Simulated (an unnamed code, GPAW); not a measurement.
# Cutoff, mesh and smearing for a 10-layer slab of Sr(110)

Wanted: a convergence study on the slab a 10-layer slab of Sr(110).

Main program and level: GPAW 26.7.0 and the unnamed code; unnamed-code plane waves; slab in vacuum with a dipole correction, relaxation; PAW set soft_1, in the first sound run; inputs show where later runs differ.

## Step 1: Starting point

The cell holds 10 atoms: 10 Sr. Its edges and angles: a = 6.080 Å, b = 4.299 Å, c = 37.346 Å, α = 90.0°, β = 90.0°, γ = 90.0°. Vacuum lies along c.

As a file:

```cif
data_structure
_symmetry_space_group_name_H-M 'P 1'
_symmetry_Int_Tables_number 1
_cell_length_a 6.0800
_cell_length_b 4.2992
_cell_length_c 37.3464
_cell_angle_alpha 90.000
_cell_angle_beta 90.000
_cell_angle_gamma 90.000
_cell_volume 976.21
loop_
_atom_site_label
_atom_site_type_symbol
_atom_site_fract_x
_atom_site_fract_y
_atom_site_fract_z
_atom_site_occupancy
Sr1 Sr 0.50000 0.50000 0.24099 1
Sr2 Sr 0.00000 0.00000 0.29855 1
Sr3 Sr 0.50000 0.50000 0.35610 1
Sr4 Sr 0.00000 0.00000 0.41366 1
Sr5 Sr 0.50000 0.50000 0.47122 1
Sr6 Sr 0.00000 0.00000 0.52878 1
Sr7 Sr 0.50000 0.50000 0.58634 1
Sr8 Sr 0.00000 0.00000 0.64390 1
Sr9 Sr 0.50000 0.50000 0.70145 1
Sr10 Sr 0.00000 0.00000 0.75901 1
```

## Step 2: Relaxation

Forces are removed first; all later runs use this geometry. The lowest 5 atoms are held at bulk positions and keep their forces.

input.yaml

```yaml
crystal:
  lattice:
    - [6.08, 0.0, 0.0]
    - [0.0, 4.2992092296, 0.0]
    - [0.0, 0.0, 37.3464415333]
  atoms:
    - { symbol: Sr, position: [0.5, 0.5, 0.2409868151] }
    - { symbol: Sr, position: [0.0, 0.0, 0.2985453006] }
    - { symbol: Sr, position: [0.5, 0.5, 0.3561037862] }
    - { symbol: Sr, position: [0.0, 0.0, 0.4136622717] }
    - { symbol: Sr, position: [0.5, 0.5, 0.4712207572] }
    - { symbol: Sr, position: [0.0, 0.0, 0.5287792428] }
    - { symbol: Sr, position: [0.5, 0.5, 0.5863377283] }
    - { symbol: Sr, position: [0.0, 0.0, 0.6438962138] }
    - { symbol: Sr, position: [0.5, 0.5, 0.7014546994] }
    - { symbol: Sr, position: [0.0, 0.0, 0.7590131849] }
kpoints:
  mp_grid: { grid: [5, 7, 1] }
hamiltonian:
  xc: pbe
  pseudopotentials: { kind: paw, paw: { folder: soft_1 } }
scf:
  occupations: { method: fermi_dirac, width: 0.1 }
efield:
  axis: 3
  dipole_correction: true
  ramp_width: 0.05
relax:
  f_tol: 0.02
  max_steps: 60
  constraints: [{ sites: [0, 1, 2, 3, 4] }]
output:
  write_potential: true
  write_density: true
  volumetric_format: npy
```

Command:

```bash
dft run input.yaml --threads 4 --pin off --max-ram 8192MiB --backend cpu --events-out ev --progress --plain --runs-dir out
```

Numbers of over 12 decimals in the logs are rounded to 6 here.

Log:

```text
Engine: dft, aarch64-unknown-linux-gnu
Pseudopotentials: kind: paw
Pseudopotential: Sr, paw, valence charge 10, recommended cutoff 420 eV (normal), soft_1/Sr.paw
Functional definition: PBE
  parameter kappa = 0.804
  parameter beta = 0.066725
  exchange = pbe_x(kappa = kappa, mu = beta*pi^2/3)
  correlation = pbe_c(beta = beta)
Crystal: 10 atoms, lattice volume = 976.206 Å³
Basis set: ecut = 420 eV, 19119 PW (Γ), exchange–correlation on 90×60×500 points (8 copies of the dense FFT grid, shifted against one another)
Bands: 60, of which v1, the nominal top of the filled ones, is band 50 counted from 1 (49 counted from 0)
Symmetry: 4 space group operations
k-points: 12 of 35
Non-local potential: Sr, projectors of the file, l = 0: 3, l = 1: 2, l = 2: 2
PAW form: soft (Blöchl's): semilocal exchange-correlation on the pseudo side does not see the compensation charge
PAW one-centre angular grid: Sr, 110 points (default); XC on 64 Gauss nodes
Initial density: superposition of atomic densities (neutral atoms: chi_scale 0, normalization atom)
Initial wavefunctions: pseudopotential atomic-orbital guess
Functional: x = pbe(κ = 0.804, μ = 0.219515), c = pbe(β = 0.066725)
SCF iter   1: F=—  HF=-35442.258338 eV  |F-HF|=—  |Δ(HF+E_count)|=         —  Δρ=6.26e-3  dr2=2.04e1  ethr=3.10e-3  p=0.000 e·Å  D=4.81e-14 V/Å  ΔV_dip=-0.00 eV  dr2_dipole=2.44e-9  V_vac-E_F(+/−)=4.37/4.37 eV  ⟨swp⟩=18.9  Hψ=11694  notcnv=0
efield: sawtooth ramp at fractional position 0.9750 (placed from the atoms, in the widest stretch of the axis that holds none; the zero of the levels goes with the place), width 0.0500; the density the first Hamiltonian is built on has a dipole p = 0.000 e·Å; the dipole correction subtracts the counter field D = 4.81e-14 V/Å, which shifts the + side's vacuum level by -0.00 eV against the − side's; the planar-averaged density in the ramp window peaks in size at 7.3e-8 e/Å³
automatic band count: the SCF goes on with 70 bands, as 60 were too few: the levels above may hold too much charge
preconditioner: auto → LDOS  [metal: Δε(μ)=0.072 eV  Ē_g=2.302 eV  σ=0.100 eV  W_gap=0.18  n_scr=114 (ndim 8)  ℏωp=5.3 eV  f_vac=0.364  D(μ)=13.61/eV (n_scr^D=62)  β→1.0]
SCF iter   2: F=—  HF=-35441.592468 eV  |F-HF|=—  |Δ(HF+E_count)|=   6.66e-1  Δρ=4.16e-3  dr2=8.34e0  ethr=3.10e-3  p=-0.000 e·Å  D=-5.59e-6 V/Å  ΔV_dip=0.00 eV  dr2_dipole=9.50e-5  V_vac-E_F(+/−)=1.86/1.86 eV  ⟨swp⟩=11.3  Hψ=2974  notcnv=0
SCF iter   3: F=—  HF=-35441.338775 eV  |F-HF|=—  |Δ(HF+E_count)|=   2.54e-1  Δρ=1.31e-3  dr2=5.30e-1  ethr=3.10e-3  p=0.000 e·Å  D=2.12e-6 V/Å  ΔV_dip=-0.00 eV  dr2_dipole=1.48e-5  V_vac-E_F(+/−)=2.88/2.88 eV  ⟨swp⟩=8.6  Hψ=2023  notcnv=0
SCF iter   4: F=—  HF=-35441.324030 eV  |F-HF|=—  |Δ(HF+E_count)|=   1.47e-2  Δρ=3.82e-4  dr2=2.96e-2  ethr=5.30e-4  p=-0.000 e·Å  D=-5.09e-5 V/Å  ΔV_dip=0.00 eV  dr2_dipole=2.00e-5  V_vac-E_F(+/−)=2.49/2.49 eV  ⟨swp⟩=6.7  Hψ=1461  notcnv=0
SCF iter   5: F=—  HF=-35441.324039 eV  |F-HF|=—  |Δ(HF+E_count)|=   8.83e-6  Δρ=1.49e-4  dr2=4.75e-3  ethr=2.96e-5  p=-0.000 e·Å  D=-2.55e-5 V/Å  ΔV_dip=0.00 eV  dr2_dipole=1.35e-6  V_vac-E_F(+/−)=2.54/2.54 eV  ⟨swp⟩=2.1  Hψ=966  notcnv=0
SCF iter   6: F=—  HF=-35441.323448 eV  |F-HF|=—  |Δ(HF+E_count)|=   5.91e-4  Δρ=5.00e-5  dr2=6.13e-4  ethr=4.75e-6  p=-0.000 e·Å  D=-1.27e-5 V/Å  ΔV_dip=0.00 eV  dr2_dipole=3.26e-7  V_vac-E_F(+/−)=2.57/2.57 eV  ⟨swp⟩=2.0  Hψ=914  notcnv=0
SCF iter   7: F=—  HF=-35441.323448 eV  |F-HF|=—  |Δ(HF+E_count)|=   2.34e-7  Δρ=1.70e-5  dr2=3.93e-5  ethr=6.13e-7  p=-0.000 e·Å  D=-5.08e-6 V/Å  ΔV_dip=0.00 eV  dr2_dipole=2.62e-8  V_vac-E_F(+/−)=2.58/2.58 eV  ⟨swp⟩=2.2  Hψ=1036  notcnv=0
SCF iter   8: F=—  HF=-35441.323450 eV  |F-HF|=—  |Δ(HF+E_count)|=   2.18e-6  Δρ=6.68e-6  dr2=1.41e-5  ethr=1.00e-8  p=-0.000 e·Å  D=-1.70e-6 V/Å  ΔV_dip=0.00 eV  dr2_dipole=2.04e-9  V_vac-E_F(+/−)=2.59/2.59 eV  ⟨swp⟩=17.1  Hψ=9861  notcnv=0
SCF iter   9: F=-35441.323448 eV  HF=-35441.323450 eV  |F-HF|=1.50e-6  |Δ(HF+E_count)|=   2.68e-7  Δρ=2.80e-6  dr2=1.63e-6  ethr=1.00e-8  p=-0.000 e·Å  D=-4.16e-7 V/Å  ΔV_dip=0.00 eV  dr2_dipole=2.73e-10  V_vac-E_F(+/−)=2.59/2.59 eV  ⟨swp⟩=13.9  Hψ=7163  notcnv=0
SCF 1 converged in 9 iterations: F = -35441.323448 eV  dr2 = 1.63e-6
  greatest PAW one-centre occupation: 0.988 electrons in one spin orbital (limit 2), on the Sr atom at site 9 (counted from 0), in its partial waves of l = 0
relax step   1: F+E_penalty+E_count = -35441.32344815 eV  Δ(F+E_penalty+E_count) = +0.000e0 eV  max|allowed force component| = 7.106e-2 eV/Å  Δτ_max = 0.0000 Å  (9 SCF iters, dr2 threshold 1.00e-5 eV, accepted)
Bands: 70, of which v1, the nominal top of the filled ones, is band 50 counted from 1 (49 counted from 0)
Initial density: handed on by an earlier stage of this run
Initial wavefunctions: those handed on with the density
iter 1 solved again at ethr=3.86e-5 eV; its pass at ethr=3.10e-3 eV (dr2=3.86e-2 eV) is discarded
SCF iter   1: F=—  HF=-35441.327830 eV  |F-HF|=—  |Δ(HF+E_count)|=         —  Δρ=3.19e-4  dr2=1.61e-2  ethr=3.86e-5  p=-0.000 e·Å  D=-4.18e-7 V/Å  ΔV_dip=0.00 eV  dr2_dipole=2.05e-5  V_vac-E_F(+/−)=2.59/2.59 eV  ⟨swp⟩=2.7  Hψ=2772  notcnv=0
efield: sawtooth ramp at fractional position 0.9750 (handed on by an earlier solve), width 0.0500; the density the first Hamiltonian is built on has a dipole p = -0.000 e·Å; the dipole correction subtracts the counter field D = -4.18e-7 V/Å, which shifts the + side's vacuum level by +0.00 eV against the − side's; the planar-averaged density in the ramp window peaks in size at 7.2e-7 e/Å³
preconditioner: auto → LDOS  [metal: Δε(μ)=0.034 eV  Ē_g=2.194 eV  σ=0.100 eV  W_gap=0.08  n_scr=114 (ndim 8)  ℏωp=5.3 eV  f_vac=0.371  D(μ)=13.37/eV (n_scr^D=62)  β→1.0]
SCF iter   2: F=—  HF=-35441.327307 eV  |F-HF|=—  |Δ(HF+E_count)|=   5.23e-4  Δρ=8.23e-5  dr2=3.50e-4  ethr=1.61e-5  p=0.002 e·Å  D=4.60e-4 V/Å  ΔV_dip=-0.02 eV  dr2_dipole=2.27e-4  V_vac-E_F(+/−)=2.57/2.59 eV  ⟨swp⟩=1.2  Hψ=844  notcnv=0
SCF iter   3: F=—  HF=-35441.327367 eV  |F-HF|=—  |Δ(HF+E_count)|=   6.00e-5  Δρ=3.50e-5  dr2=5.39e-5  ethr=3.50e-7  p=0.001 e·Å  D=1.49e-4 V/Å  ΔV_dip=-0.01 eV  dr2_dipole=6.20e-6  V_vac-E_F(+/−)=2.58/2.59 eV  ⟨swp⟩=2.7  Hψ=1579  notcnv=0
SCF iter   4: F=—  HF=-35441.326834 eV  |F-HF|=—  |Δ(HF+E_count)|=   5.33e-4  Δρ=2.21e-5  dr2=1.15e-5  ethr=5.39e-8  p=0.000 e·Å  D=6.10e-5 V/Å  ΔV_dip=-0.00 eV  dr2_dipole=5.27e-7  V_vac-E_F(+/−)=2.59/2.59 eV  ⟨swp⟩=2.2  Hψ=1485  notcnv=0
SCF iter   5: F=—  HF=-35441.326833 eV  |F-HF|=—  |Δ(HF+E_count)|=   1.11e-6  Δρ=4.47e-6  dr2=1.16e-6  ethr=1.15e-8  p=0.000 e·Å  D=1.84e-5 V/Å  ΔV_dip=-0.00 eV  dr2_dipole=3.94e-7  V_vac-E_F(+/−)=2.59/2.59 eV  ⟨swp⟩=2.0  Hψ=1381  notcnv=0
SCF iter   6: F=—  HF=-35441.326833 eV  |F-HF|=—  |Δ(HF+E_count)|=   2.06e-7  Δρ=2.40e-6  dr2=1.39e-7  ethr=1.16e-9  p=-0.000 e·Å  D=-1.71e-6 V/Å  ΔV_dip=0.00 eV  dr2_dipole=4.13e-10  V_vac-E_F(+/−)=2.59/2.59 eV  ⟨swp⟩=2.2  Hψ=1412  notcnv=0
SCF iter   7: F=-35441.326833 eV  HF=-35441.326833 eV  |F-HF|=1.27e-9  |Δ(HF+E_count)|=   1.24e-9  Δρ=4.56e-7  dr2=5.14e-9  ethr=1.00e-10  p=-0.000 e·Å  D=-9.28e-6 V/Å  ΔV_dip=0.00 eV  dr2_dipole=1.58e-10  V_vac-E_F(+/−)=2.59/2.59 eV  ⟨swp⟩=13.0  Hψ=6936  notcnv=0
SCF 2 converged in 7 iterations: F = -35441.326833 eV  dr2 = 5.14e-9
relax step   2: F+E_penalty+E_count = -35441.32683288 eV  Δ(F+E_penalty+E_count) = -3.385e-3 eV  max|allowed force component| = 4.995e-2 eV/Å  Δτ_max = 0.0567 Å  (7 SCF iters, accepted)
SCF iter   1: F=—  HF=-35441.328773 eV  |F-HF|=—  |Δ(HF+E_count)|=         —  Δρ=6.29e-4  dr2=6.95e-2  ethr=6.67e-4  p=-0.000 e·Å  D=-9.29e-6 V/Å  ΔV_dip=0.00 eV  dr2_dipole=1.01e-2  V_vac-E_F(+/−)=2.60/2.60 eV  ⟨swp⟩=8.2  Hψ=2402  notcnv=0
efield: sawtooth ramp at fractional position 0.9750 (handed on by an earlier solve), width 0.0500; the density the first Hamiltonian is built on has a dipole p = -0.000 e·Å; the dipole correction subtracts the counter field D = -9.29e-6 V/Å, which shifts the + side's vacuum level by +0.00 eV against the − side's; the planar-averaged density in the ramp window peaks in size at 8.1e-7 e/Å³
preconditioner: auto → LDOS  [metal: Δε(μ)=0.025 eV  Ē_g=2.198 eV  σ=0.100 eV  W_gap=0.06  n_scr=114 (ndim 8)  ℏωp=5.3 eV  f_vac=0.374  D(μ)=13.32/eV (n_scr^D=62)  β→1.0]
SCF iter   2: F=—  HF=-35441.329802 eV  |F-HF|=—  |Δ(HF+E_count)|=   1.03e-3  Δρ=2.10e-4  dr2=2.83e-2  ethr=6.95e-5  p=0.005 e·Å  D=9.75e-4 V/Å  ΔV_dip=-0.04 eV  dr2_dipole=2.41e-2  V_vac-E_F(+/−)=2.56/2.59 eV  ⟨swp⟩=2.2  Hψ=1014  notcnv=0
SCF iter   3: F=—  HF=-35441.329804 eV  |F-HF|=—  |Δ(HF+E_count)|=   1.84e-6  Δρ=7.79e-5  dr2=2.11e-3  ethr=2.83e-5  p=0.002 e·Å  D=3.66e-4 V/Å  ΔV_dip=-0.01 eV  dr2_dipole=1.58e-3  V_vac-E_F(+/−)=2.58/2.59 eV  ⟨swp⟩=1.0  Hψ=851  notcnv=0
SCF iter   4: F=—  HF=-35441.329950 eV  |F-HF|=—  |Δ(HF+E_count)|=   1.46e-4  Δρ=3.18e-5  dr2=2.92e-4  ethr=2.11e-6  p=0.000 e·Å  D=2.07e-5 V/Å  ΔV_dip=-0.00 eV  dr2_dipole=1.85e-4  V_vac-E_F(+/−)=2.59/2.59 eV  ⟨swp⟩=2.0  Hψ=948  notcnv=0
SCF iter   5: F=—  HF=-35441.329947 eV  |F-HF|=—  |Δ(HF+E_count)|=   2.65e-6  Δρ=1.29e-5  dr2=3.86e-5  ethr=2.92e-7  p=-0.000 e·Å  D=-1.82e-5 V/Å  ΔV_dip=0.00 eV  dr2_dipole=2.74e-5  V_vac-E_F(+/−)=2.59/2.59 eV  ⟨swp⟩=2.0  Hψ=972  notcnv=0
SCF iter   6: F=—  HF=-35441.329407 eV  |F-HF|=—  |Δ(HF+E_count)|=   5.40e-4  Δρ=2.58e-6  dr2=1.90e-7  ethr=3.86e-8  p=-0.000 e·Å  D=-5.44e-5 V/Å  ΔV_dip=0.00 eV  dr2_dipole=3.92e-8  V_vac-E_F(+/−)=2.59/2.59 eV  ⟨swp⟩=1.9  Hψ=996  notcnv=0
SCF iter   7: F=-35441.329407 eV  HF=-35441.329407 eV  |F-HF|=6.41e-9  |Δ(HF+E_count)|=   1.81e-7  Δρ=1.20e-6  dr2=2.30e-8  ethr=1.00e-10  p=-0.000 e·Å  D=-6.35e-5 V/Å  ΔV_dip=0.00 eV  dr2_dipole=7.95e-11  V_vac-E_F(+/−)=2.59/2.59 eV  ⟨swp⟩=14.1  Hψ=7672  notcnv=0
SCF 3 converged in 7 iterations: F = -35441.329407 eV  dr2 = 2.30e-8
relax step   3: F+E_penalty+E_count = -35441.32940694 eV  Δ(F+E_penalty+E_count) = -2.574e-3 eV  max|allowed force component| = 5.889e-3 eV/Å  Δτ_max = 0.1201 Å  (7 SCF iters, accepted)
NSCF: frozen V_eff on 12 k-points
the band table was solved once a step of the walk had ended and its energy, with any forces and stress, was formed, with the checks that follow a solve (4964 applications of the Hamiltonian). They found nothing against the state; the energy, forces and stress were not computed again (output.eigenvalues in the input reference)
WARN: The output density's exchange-correlation potential varies sharply where the density is thin. Do not read a vacuum level from v_tot or v_xc, or from such a field of the output density. On a cell that repeats whose density bears no net charge and no dipole along the vacuum's axis use v_es (v_loc + v_h of the components); under efield.dipole_correction with no amplitude use v_es + v_field, which holds any externa [...]
SCF converged after 7 iterations
Free energy (F): -35441.329407 eV
Harris-Foulkes:  -35441.329407 eV  (|F-HF|=6.41e-9)
Internal energy: -35440.884249 eV  (E = F + TS)
E sigma→0 (E₀):  -35441.106828 eV
Entropy (-TS):   -0.445158 eV (-44.516 meV/atom)
Fermi energy:    1.798696 eV
Dipole field:    D = -0.000069 V/Å  (p = -0.000372 e·Å, saw-weighted, corrected)
Work function:   Φ+ = 2.5923 eV   Φ− = 2.5897 eV
Levels:          The Fermi level and band energies are counted from a zero that moves with the ramp; work functions are not
--- Per-component energies (eV) ---
  E_band       = -1700.108268
  E_kinetic    = 2286.126093
  E_local      = -47902.770428  (includes V_loc(G=0)·N_el)
  E_nonlocal   = 2340.460598
  E_hartree    = 21762.430639
  E_xc         = -1729.943503
  E_vxc        = -1525.106048  (∫ρ·V_xc dr)
  E_paw        = -26903.353343  (= ΣΔE_a)
  E_vpaw       = -423.677183  (= ΣTr[D̂ρ^β])
  E_aug_tail   = -0.000142  (compensation charges beyond the density's cutoff)
  E_efield     = 0.000000  (sawtooth field / dipole correction)
  E_vefield    = -0.000293  (∫n·V_field dr)
  E_ewald      = 14706.165837
  E_smearing   = -0.445158  (= −TS)
  E_closure    = 0.000000  (closes the sum)
  Σ components = -35441.329407   (vs F -35441.329407, Δ=0.00e0)
--- Forces (eV/Å), atoms counted from 1 ---
  atom   1  Sr     0.00000000     0.00000000     0.07138937
  atom   2  Sr     0.00000000     0.00000000     0.02146560
  atom   3  Sr     0.00000000     0.00000000    -0.06359777
  atom   4  Sr     0.00000000     0.00000000    -0.00408325
  atom   5  Sr     0.00000000     0.00000000    -0.02744013
  atom   6  Sr     0.00000000     0.00000000     0.00199126
  atom   7  Sr     0.00000000     0.00000000     0.00039996
  atom   8  Sr     0.00000000     0.00000000    -0.00550841
  atom   9  Sr     0.00000000     0.00000000    -0.00050610
  atom  10  Sr     0.00000000     0.00000000     0.00588867
  max |Σ_I F_I| component: 7.93e-7 eV/Å
--- Band table (eV; the first three rows and the last of 12) ---
  k-point 0: bands = [... 46 lower, 1.2602, 1.2655, 1.4907, 1.7779, 1.8011, 2.0668, 2.1865, 2.2484, ... 16 higher]
  k-point 1: bands = [... 46 lower, 1.4044, 1.4476, 1.6404, 1.8297, 1.9969, 2.1562, 2.2263, 2.3464, ... 16 higher]
  k-point 2: bands = [... 46 lower, 1.6060, 1.8209, 1.8404, 1.8682, 2.0642, 2.2457, 2.3162, 2.3164, ... 16 higher]
  k-point 11: bands = [... 46 lower, 1.4980, 1.6972, 1.8218, 1.8367, 1.8439, 1.9060, 1.9583, 1.9789, ... 16 higher]
--- Relaxed structure (3 steps of the walk, 3 accepted, 0 SCFs on fresh bases) ---
  F+E_penalty+E_count = -35441.32940694 eV   max|allowed force component| = 5.889e-3 eV/Å
  atoms:
    - { symbol: Sr, position: [0.5, 0.5, 0.240987] }
    - { symbol: Sr, position: [0.0, 0.0, 0.2985453006] }
    - { symbol: Sr, position: [0.5, 0.5, 0.3561037862] }
    - { symbol: Sr, position: [0.0, 0.0, 0.4136622717] }
    - { symbol: Sr, position: [0.5, 0.5, 0.4712207572] }
    - { symbol: Sr, position: [0.0, 0.0, 0.527975] }
    - { symbol: Sr, position: [0.5, 0.5, 0.584893] }
    - { symbol: Sr, position: [0.0, 0.0, 0.642587] }
    - { symbol: Sr, position: [0.5, 0.5, 0.698359] }
    - { symbol: Sr, position: [0.0, 0.0, 0.754279] }
```

Run time: 2.7 min. Hardware: 4 threads of Arm Neoverse N1, shared host; peak memory 1.8 GiB.

Relaxation path:

```
step  energy less that of the first step (eV)  largest force component (eV/Å)
   1                                   0.0000                          0.0711
   2                                  -0.0034                          0.0499
   3                                  -0.0060                          0.0059
```

Forces are held to the 4 operations that the run works with; a distortion that breaks them can't arise in this run.

The atoms that moved most (Å):

| atom | dx | dy | dz | length |
| --- | --- | --- | --- | --- |
| Sr10 | 0.000 | 0.000 | -0.177 | 0.177 |
| Sr9 | 0.000 | 0.000 | -0.116 | 0.116 |
| Sr7 | 0.000 | 0.000 | -0.054 | 0.054 |
| Sr8 | 0.000 | 0.000 | -0.049 | 0.049 |
| Sr6 | 0.000 | 0.000 | -0.030 | 0.030 |

This step gave:

```
free energy             : -35441.3294 eV
smearing term TS        : 0.4452 eV
symmetry operations     : 4
upper work function     : 2.592 eV
lower work function     : 2.590 eV
dipole along the normal : -3.72e-4 e·Å
dipole field            : -6.89e-5 V/Å
vacuum level above      : 4.391 eV
vacuum level below      : 4.388 eV
```

The electrostatic potential energy of an electron (with the applied field's), less the Fermi level, planar mean oscillates, so the rows of the table below give means over windows of 2.09 Å about each position, cut where the curve ends. Its maxima inside the range that stand out by 2 % of the span (Å: eV): 10.2: -0.992, 12.2: -0.852, 14.3: -0.881, 16.6: -0.885, 18.7: -0.966, 20.8: -0.958, 22.9: -0.857, 25.1: -1.07, 27.0: -1.19. Its minima: 9.0: -8.76, 11.2: -8.42, 13.3: -8.56, 15.4: -8.47, 17.6: -8.55, 19.7: -8.58, 21.8: -8.54, 24.1: -8.52, 26.1: -8.44, 28.2: -8.70.

The electrostatic potential energy of an electron (with the applied field's), less the Fermi level, planar mean by z; means over each step:

z (Å), electrostatic potential energy of an electron (with the applied field's), less the Fermi level, planar mean (eV) and a bar from the least value:
```
     1.04       2.59 ##############################
     3.13       2.59 ##############################
     5.22       2.55 ##############################
     7.31       1.33 #########################
     9.40      -4.30 
    11.49      -4.12 #
    13.58      -4.18 #
    15.67      -4.18 
    17.77      -4.21 
    19.85      -4.23 
    21.95      -4.20 
    24.03      -4.23 
    26.12      -4.25 
    28.21      -4.19 
    30.30       1.99 ###########################
    32.39       2.58 ##############################
    34.48       2.59 ##############################
    36.58       2.59 ##############################
```

The valence density, planar mean oscillates, so the rows of the table below give means over windows of 2.09 Å about each position, cut where the curve ends. Its maxima inside the range that stand out by 2 % of the span (Å: e/Å³): 9.0: 0.258, 11.2: 0.266, 13.3: 0.265, 15.4: 0.265, 17.6: 0.265, 19.7: 0.266, 21.8: 0.265, 24.1: 0.265, 26.1: 0.267, 28.1: 0.259. Its minima: 10.0: 0.0780, 12.2: 0.0762, 14.3: 0.0766, 16.6: 0.0776, 18.7: 0.0797, 20.8: 0.0789, 22.9: 0.0777, 25.1: 0.0852, 27.2: 0.0850.

Valence density, planar mean against z; means over each step:

```csv
z (Å),"valence density, planar mean (e/Å³)"
3.13,1.6e-5
5.22,6.4e-4
7.31,0.0250
9.40,0.174
11.49,0.180
13.58,0.180
15.67,0.180
17.77,0.181
19.85,0.182
21.95,0.181
24.03,0.182
26.12,0.184
28.21,0.171
30.30,0.00867
32.39,3.0e-4
34.48,7.1e-6
```

The relaxation lowered the energy of the cell by 0.00596 eV.

(Part 1 of 3 ends here.)

[Logs are printed without paths, hosts, clocks, repeated set-up lines and the standing remarks that a program may print on its own settings, such as how far it seeks lower states.]

[Hosts, paths, dates, database ids (printed as entryN), source tags and the programs' standing remarks are cut or masked in the printed files.]
